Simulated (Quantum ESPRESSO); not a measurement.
## Magnetic state of Fe2O3 (Hematite) from several starts

Aim: find out which collinear order of Fe2O3 (Hematite) costs least.

Method: PBE with U = 4.5 eV on Fe d (ortho-atomic projectors); plane waves with GBRV 1.5 PBE potentials, no spin-orbit coupling, in Quantum ESPRESSO 7.5.

## 1. Starting point

Symmetry: R-3c, No. 167, trigonal system. The conventional cell has a = 5.038 Å, b = 5.038 Å, c = 13.772 Å, α = 90.00°, β = 90.00°, γ = 120.00°. Nearest to Fe lie 6 O at 1.95 to 2.12 Å. Nearest to O lie 4 Fe at 1.95 to 2.12 Å. Farther neighbours and most contacts between anions are not listed.

The cell comes from the Crystallography Open Database.

## 2. Start 1: ferro ++++

The signs are those of the starting moments on the seeded atoms, the atoms that are given a moment.

pw.in

```
&CONTROL
  calculation = 'scf'
  prefix = 'pwscf'
  outdir = './tmp'
  pseudo_dir = './pseudo'
  disk_io = 'nowf'
  tprnfor = .true.
  tstress = .true.
/
&SYSTEM
  ibrav = 0
  celldm(1) = 8
  nat = 10
  ntyp = 2
  ecutwfc = 40
  ecutrho = 280
  nbnd = 72
  occupations = 'smearing'
  smearing = 'fd'
  degauss = 0.00734986
  nspin = 2
  starting_magnetization(1) = 0.25
  starting_magnetization(2) = 0
/
&ELECTRONS
  conv_thr = 2d-08
  electron_maxstep = 150
  mixing_beta = 0.3
/
ATOMIC_SPECIES
Fe     55.8450 fe_pbe_v1.5.uspp.F.UPF
O      15.9990 o_pbe_v1.2.uspp.F.UPF
CELL_PARAMETERS alat
   0.5950275134915    0.3435392950923    1.0843878411890
  -0.5950275134915    0.3435392950923    1.0843878411890
   0.0000000000000   -0.6870785901845    1.0843878411890
ATOMIC_POSITIONS crystal
Fe      0.3553000000    0.3553000000    0.3553000000
Fe      0.1447000000    0.1447000000    0.1447000000
Fe      0.6447000000    0.6447000000    0.6447000000
Fe      0.8553000000    0.8553000000    0.8553000000
O       0.5559000000    0.9441000000    0.2500000000
O       0.2500000000    0.5559000000    0.9441000000
O       0.9441000000    0.2500000000    0.5559000000
O       0.4441000000    0.0559000000    0.7500000000
O       0.7500000000    0.4441000000    0.0559000000
O       0.0559000000    0.7500000000    0.4441000000
K_POINTS automatic
6 6 6 0 0 0
HUBBARD {ortho-atomic}
U Fe-3d 4.5000
```

Run with:

```bash
$ OMP_NUM_THREADS=1 mpirun -n 4 pw.x -nk 4 -in pw.in > pw.out
```

What it wrote:

```text
Program PWSCF v.7.5 starts

     Message from routine setup:
     using ibrav=0 with symmetry is DISCOURAGED, use correct ibrav instead

     K-points division:     npool     =       4
     Subspace diagonalization in iterative solution of the eigenvalue problem:

     G-vector sticks info
     --------------------
     sticks:   dense  smooth     PW     G-vecs:    dense   smooth      PW
     Sum        1937    1099    339                53915    23225    3907

     Using Slab Decomposition

     bravais-lattice index     =            0
     lattice parameter (alat)  =       8.0000  a.u.
     unit-cell volume          =     680.9564 (a.u.)^3
     number of atoms/cell      =           10
     number of atomic types    =            2
     number of electrons       =       100.00
     number of Kohn-Sham states=           72
     kinetic-energy cutoff     =      40.0000  Ry
     charge density cutoff     =     280.0000  Ry
     scf convergence threshold =      2.0E-08
     mixing beta               =       0.3000
     number of iterations used =            8  plain     mixing
     Exchange-correlation= SLA  PW   PBE  PBE
                           (   1   4   3   4   0   0   0)
     Hubbard projectors: ortho-atomic
     Hubbard parameters of DFT+U (Dudarev formulation) in eV:
     U(Fe-3d) =  4.5000

     Internal variables: lda_plus_u =T, lda_plus_u_kind = 0

     Internal variables: orbital_resolved =F, hub_pot_fix =F, apply_U = F

     celldm(1)=   8.000000  celldm(2)=   0.000000  celldm(3)=   0.000000
     celldm(4)=   0.000000  celldm(5)=   0.000000  celldm(6)=   0.000000

     crystal axes: (cart. coord. in units of alat)
               a(1) = (   0.595028   0.343539   1.084388 )
               a(2) = (  -0.595028   0.343539   1.084388 )
               a(3) = (   0.000000  -0.687079   1.084388 )

     reciprocal axes: (cart. coord. in units 2 pi/alat)
               b(1) = (  0.840297  0.485146  0.307393 )
               b(2) = ( -0.840297  0.485146  0.307393 )
               b(3) = (  0.000000 -0.970292  0.307393 )

     PseudoPot. # 1 for Fe read from file:
     fe_pbe_v1.5.uspp.F.UPF
     Pseudo is Ultrasoft + core correction, Zval = 16.0
     Generated by new atomic code, or converted to UPF format
     Using radial grid of  861 points,  6 beta functions with:
                l(1) =   0
                l(2) =   0
                l(3) =   1
                l(4) =   1
                l(5) =   2
                l(6) =   2
     Q(r) pseudized with  8 coefficients,  rinner =    1.000   1.000   1.000
                                                       1.000   1.000

     PseudoPot. # 2 for O  read from file:
     o_pbe_v1.2.uspp.F.UPF
     Pseudo is Ultrasoft + core correction, Zval =  6.0
     Generated by new atomic code, or converted to UPF format
     Using radial grid of  737 points,  5 beta functions with:
                l(1) =   0
                l(2) =   0
                l(3) =   1
                l(4) =   1
                l(5) =   2
     Q(r) pseudized with  8 coefficients,  rinner =    0.900   0.900   0.900
                                                       0.900   0.900

     atomic species   valence    mass     pseudopotential
     Fe               16.00    55.84500     Fe( 1.00)
     O                 6.00    15.99900     O ( 1.00)

     Starting magnetic structure
     atomic species   magnetization
     Fe              0.250
     O               0.000

     12 Sym. Ops., with inversion, found ( 6 have fractional translation)

   Cartesian axes

     site n.     atom                  positions (alat units)
         1        Fe     tau(   1) = (   0.0000000   0.0000000   1.1558490  )
         2        Fe     tau(   2) = (   0.0000000   0.0000000   0.4707328  )
         3        Fe     tau(   3) = (  -0.0000000   0.0000000   2.0973145  )
         4        Fe     tau(   4) = (  -0.0000000   0.0000000   2.7824308  )
         5        O      tau(   5) = (  -0.2309897   0.3435393   1.8976787  )
         6        O      tau(   6) = (  -0.1820189  -0.3718126   1.8976787  )
         7        O      tau(   7) = (   0.4130086   0.0282733   1.8976787  )
         8        O      tau(   8) = (   0.2309897  -0.3435393   1.3554848  )
         9        O      tau(   9) = (   0.1820189   0.3718126   1.3554848  )
        10        O      tau(  10) = (  -0.4130086  -0.0282733   1.3554848  )

     number of k points=    32  Fermi-Dirac smearing, width (Ry)=  0.0073
                       cart. coord. in units 2pi/alat
        k(    1) = (   0.0000000   0.0000000   0.0000000), wk =   0.0046296
        k(    2) = (   0.0000000  -0.1617153   0.0512322), wk =   0.0277778
        k(    3) = (   0.0000000  -0.3234306   0.1024644), wk =   0.0277778
        k(    4) = (   0.0000000   0.4851459  -0.1536965), wk =   0.0138889
        k(    5) = (  -0.1400495  -0.0808576   0.1024644), wk =   0.0277778
        [... 27 further k-points ...]

     Dense  grid:    53915 G-vectors     FFT dimensions: (  60,  60,  60)

     Smooth grid:    23225 G-vectors     FFT dimensions: (  48,  48,  48)

     Check: negative core charge=   -0.000040
     Generating pointlists ...
     new r_m :   0.1896 (alat units)  1.5167 (a.u.) for type    1
     new r_m :   0.1896 (alat units)  1.5167 (a.u.) for type    2

     Initial potential from superposition of free atoms

     starting charge      96.0000, renormalised to     100.0000

     STARTING HUBBARD OCCUPATIONS:

     =================== HUBBARD OCCUPATIONS ===================
     ------------------------ ATOM    1 ------------------------
     Tr[ns(  1)] (up, down, total) =   5.00000  0.00000  5.00000
     Atomic magnetic moment for atom   1 =   5.00000
     [... lines left out ...]
     ------------------------ ATOM    2 ------------------------
     Tr[ns(  2)] (up, down, total) =   5.00000  0.00000  5.00000
     Atomic magnetic moment for atom   2 =   5.00000
     [... lines left out ...]
     ------------------------ ATOM    3 ------------------------
     Tr[ns(  3)] (up, down, total) =   5.00000  0.00000  5.00000
     Atomic magnetic moment for atom   3 =   5.00000
     [... lines left out ...]
     ------------------------ ATOM    4 ------------------------
     Tr[ns(  4)] (up, down, total) =   5.00000  0.00000  5.00000
     Atomic magnetic moment for atom   4 =   5.00000
     [... lines left out ...]
     Number of occupied Hubbard levels =   20.0000

     Atomic wfc used for Hubbard projectors are orthogonalized

     Starting wfcs are   76 randomized atomic wfcs

     Self-consistent Calculation

     iteration #  1     ecut=    40.00 Ry     beta= 0.30
     Davidson diagonalization with overlap
     ethr =  1.00E-02,  avg # of iterations =  3.8

     =================== HUBBARD OCCUPATIONS ===================
     ------------------------ ATOM    1 ------------------------
     Tr[ns(  1)] (up, down, total) =   4.92314  0.23430  5.15745
     Atomic magnetic moment for atom   1 =   4.68884
     [... lines left out ...]
     ------------------------ ATOM    2 ------------------------
     Tr[ns(  2)] (up, down, total) =   4.92314  0.23430  5.15745
     Atomic magnetic moment for atom   2 =   4.68884
     [... lines left out ...]
     ------------------------ ATOM    3 ------------------------
     Tr[ns(  3)] (up, down, total) =   4.92314  0.23430  5.15745
     Atomic magnetic moment for atom   3 =   4.68884
     [... lines left out ...]
     ------------------------ ATOM    4 ------------------------
     Tr[ns(  4)] (up, down, total) =   4.92314  0.23430  5.15745
     Atomic magnetic moment for atom   4 =   4.68884
     [... lines left out ...]
     Number of occupied Hubbard levels =   20.6298

     total energy              =   -1193.83188612 Ry
     estimated scf accuracy    <       4.12870792 Ry

     total magnetization       =    20.00 Bohr mag/cell
     absolute magnetization    =    20.00 Bohr mag/cell

     iteration #  2     ecut=    40.00 Ry     beta= 0.30
     Davidson diagonalization with overlap
     ethr =  4.13E-03,  avg # of iterations =  1.5

     total energy              =   -1194.59545148 Ry
     estimated scf accuracy    <       0.22775630 Ry

     total magnetization       =    19.96 Bohr mag/cell
     absolute magnetization    =    19.96 Bohr mag/cell

     iteration #  3     ecut=    40.00 Ry     beta= 0.30
     Davidson diagonalization with overlap
     ethr =  2.28E-04,  avg # of iterations =  3.5

     total energy              =   -1194.64563862 Ry
     estimated scf accuracy    <       0.09094916 Ry

     total magnetization       =    19.99 Bohr mag/cell
     absolute magnetization    =    19.99 Bohr mag/cell

     [... further iterations left out ...]

     iteration #  8     ecut=    40.00 Ry     beta= 0.30
     Davidson diagonalization with overlap
     ethr =  1.10E-08,  avg # of iterations =  2.0

     total energy              =   -1194.66532721 Ry
     estimated scf accuracy    <       0.00000059 Ry

     total magnetization       =    20.00 Bohr mag/cell
     absolute magnetization    =    20.00 Bohr mag/cell

     iteration #  9     ecut=    40.00 Ry     beta= 0.30
     Davidson diagonalization with overlap
     ethr =  5.94E-10,  avg # of iterations =  2.0

     total energy              =   -1194.66532817 Ry
     estimated scf accuracy    <       0.00000009 Ry

     total magnetization       =    20.00 Bohr mag/cell
     absolute magnetization    =    20.00 Bohr mag/cell

     iteration # 10     ecut=    40.00 Ry     beta= 0.30
     Davidson diagonalization with overlap
     ethr =  9.22E-11,  avg # of iterations =  2.0

     total energy              =   -1194.66532853 Ry
     estimated scf accuracy    <       0.00000003 Ry

     total magnetization       =    20.00 Bohr mag/cell
     absolute magnetization    =    20.00 Bohr mag/cell

     iteration # 11     ecut=    40.00 Ry     beta= 0.30
     Davidson diagonalization with overlap
     ethr =  3.06E-11,  avg # of iterations =  2.0

     Magnetic moment per site  (integrated on atomic sphere of radius R)
     atom   1 (R=0.190)  charge= 12.8531  magn=  3.9689
     atom   2 (R=0.190)  charge= 12.8531  magn=  3.9689
     atom   3 (R=0.190)  charge= 12.8531  magn=  3.9689
     atom   4 (R=0.190)  charge= 12.8531  magn=  3.9689
     atom   5 (R=0.190)  charge=  5.4203  magn=  0.3773
     atom   6 (R=0.190)  charge=  5.4203  magn=  0.3773
     atom   7 (R=0.190)  charge=  5.4203  magn=  0.3773
     atom   8 (R=0.190)  charge=  5.4203  magn=  0.3773
     atom   9 (R=0.190)  charge=  5.4203  magn=  0.3773
     atom  10 (R=0.190)  charge=  5.4203  magn=  0.3773

     End of self-consistent calculation

     =================== HUBBARD OCCUPATIONS ===================
     ------------------------ ATOM    1 ------------------------
     Tr[ns(  1)] (up, down, total) =   4.98395  0.67990  5.66386
     Atomic magnetic moment for atom   1 =   4.30405
     [... lines left out ...]
     ------------------------ ATOM    2 ------------------------
     Tr[ns(  2)] (up, down, total) =   4.98395  0.67990  5.66386
     Atomic magnetic moment for atom   2 =   4.30405
     [... lines left out ...]
     ------------------------ ATOM    3 ------------------------
     Tr[ns(  3)] (up, down, total) =   4.98395  0.67990  5.66386
     Atomic magnetic moment for atom   3 =   4.30405
     [... lines left out ...]
     ------------------------ ATOM    4 ------------------------
     Tr[ns(  4)] (up, down, total) =   4.98395  0.67990  5.66386
     Atomic magnetic moment for atom   4 =   4.30405
     [... lines left out ...]
     Number of occupied Hubbard levels =   22.6554

     [... lines left out ...]
     the Fermi energy is    11.6666 ev

!    total energy              =   -1194.66532886 Ry
     estimated scf accuracy    <       0.00000001 Ry
     smearing contrib. (-TS)   =      -0.00007412 Ry
     internal energy E=F+TS    =   -1194.66525475 Ry

     The total energy is F=E-TS. E is the sum of the following terms:
     one-electron contribution =    -641.75476389 Ry
     hartree contribution      =     369.29405137 Ry
     xc contribution           =    -161.11654315 Ry
     ewald contribution        =    -761.46415663 Ry
     Hubbard energy            =       0.37615755 Ry

     total magnetization       =    20.00 Bohr mag/cell
     absolute magnetization    =    20.00 Bohr mag/cell

     convergence has been achieved in  11 iterations

     Forces acting on atoms (cartesian axes, Ry/au):

     atom    1 type  1   force =    -0.00000000    0.00000000   -0.00979951
     atom    2 type  1   force =     0.00000000    0.00000000    0.00979951
     atom    3 type  1   force =     0.00000000   -0.00000000    0.00979951
     atom    4 type  1   force =    -0.00000000    0.00000000   -0.00979951
     atom    5 type  2   force =    -0.00839779   -0.00000000    0.00000000
     atom    6 type  2   force =     0.00419890   -0.00727270    0.00000000
     atom    7 type  2   force =     0.00419890    0.00727270   -0.00000000
     atom    8 type  2   force =     0.00839779    0.00000000   -0.00000000
     atom    9 type  2   force =    -0.00419890    0.00727270   -0.00000000
     atom   10 type  2   force =    -0.00419890   -0.00727270    0.00000000

     Total force =     0.028412     Total SCF correction =     0.000136

     Computing stress (Cartesian axis) and pressure

          total   stress  (Ry/bohr**3)                   (kbar)     P=      146.78
   0.00111075   0.00000000  -0.00000000          163.40        0.00       -0.00
   0.00000000   0.00111075  -0.00000000            0.00      163.40       -0.00
  -0.00000000  -0.00000000   0.00077178           -0.00       -0.00      113.53

=------------------------------------------------------------------------------=
   JOB DONE.
=------------------------------------------------------------------------------=
```

Elapsed: 2.6 min, on 4 MPI ranks of Arm Neoverse V1, shared host; peak memory 0.81 GiB.

Spin moment in the atom's sphere by atom:

| atom | spin moment in the atom's sphere (μB) |
| --- | --- |
| Fe1 | 3.97 |
| Fe2 | 3.97 |
| Fe3 | 3.97 |
| Fe4 | 3.97 |
| O5 | 0.38 |
| O6 | 0.38 |
| O7 | 0.38 |
| O8 | 0.38 |
| O9 | 0.38 |
| O10 | 0.38 |

Numbers from this step:

```yaml
smearing_term_ts: 0.001008 eV
pressure: 14.68 GPa
magnetization: 20.00 μB
absolute_magnetization: 20.00 μB
final_state: ferromagnetic
```

Spin density in the ac plane of the conventional cell at fractional y = 0.000, with atoms of Fe and O within 0.2 Å of it.

Ten even steps from '0' (0.00 × 1e0 e/Å³) to '9' (8.03 × 1e0 e/Å³), each cell a mean:
```
00000000000000
00000000000000
31000000000002
93000000000017
10000000000001
00000000000000
00000000000000
31000000000002
93000000000017
10000000000001
00000000000000
00000000000000
00000000000000
00000000000000
31000000000002
93000000000016
10000000000001
00000000000000
00000000000000
31000000000002
93000000000017
10000000000001
00000000000000
00000000000000
```
Columns run along a (5.0 Å), rows up along c (13.8 Å), edges of the conventional cell, whose origin can differ from the input's. Atoms in or near the plane, at fractional coordinates: Fe at (0.00, 0.86), Fe at (0.00, 0.64), Fe at (0.00, 0.14), Fe at (0.00, 0.36), O at (0.31, 0.75), O at (0.33, 0.42), O at (0.36, 0.08), O at (0.69, 0.25), O at (0.67, 0.58), O at (0.64, 0.92).

Valence density in the ac plane of the conventional cell at fractional y = 0.000, with atoms of Fe and O within 0.2 Å of it. It is the smooth field of the valence electrons, not physical close to the nuclei.

Ten steps, logarithmic in the rise over the least value, from '0' (0 e/Å³) to '9' (22 e/Å³), each cell a mean:
```
00000012332100
11000013675311
86200013565347
98310001222259
64233310000125
11367631000011
11356531000011
85222210000137
98310001333259
64100013676335
00000013565210
00000011221000
00023321000000
11246752000001
86346642000147
98312210000159
64100001233235
11000002576521
11100002466421
85200000122247
98323321000159
64346752000125
00246642000000
00012211000000
```
Columns run along a (5.0 Å), rows up along c (13.8 Å), edges of the conventional cell, whose origin can differ from the input's. Atoms in or near the plane, at fractional coordinates: Fe at (0.00, 0.86), Fe at (0.00, 0.64), Fe at (0.00, 0.14), Fe at (0.00, 0.36), O at (0.31, 0.75), O at (0.33, 0.42), O at (0.36, 0.08), O at (0.69, 0.25), O at (0.67, 0.58), O at (0.64, 0.92).

(Continued in part 2 of 3.)

[Logs and program files are shortened in this print: banners, set-up blocks, solver, clock and traceback lines can be left out without a mark of their own.]

[Logs are printed without paths, hosts, clocks, repeated set-up lines and the standing remarks that a program may print on its own settings, such as how far it seeks lower states.]

[Hosts, paths, dates, database ids (printed as entryN), source tags and the programs' standing remarks are cut or masked in the printed files.]

[Where a cell is said to come from a database of computed structures, the database is the Materials Project.]
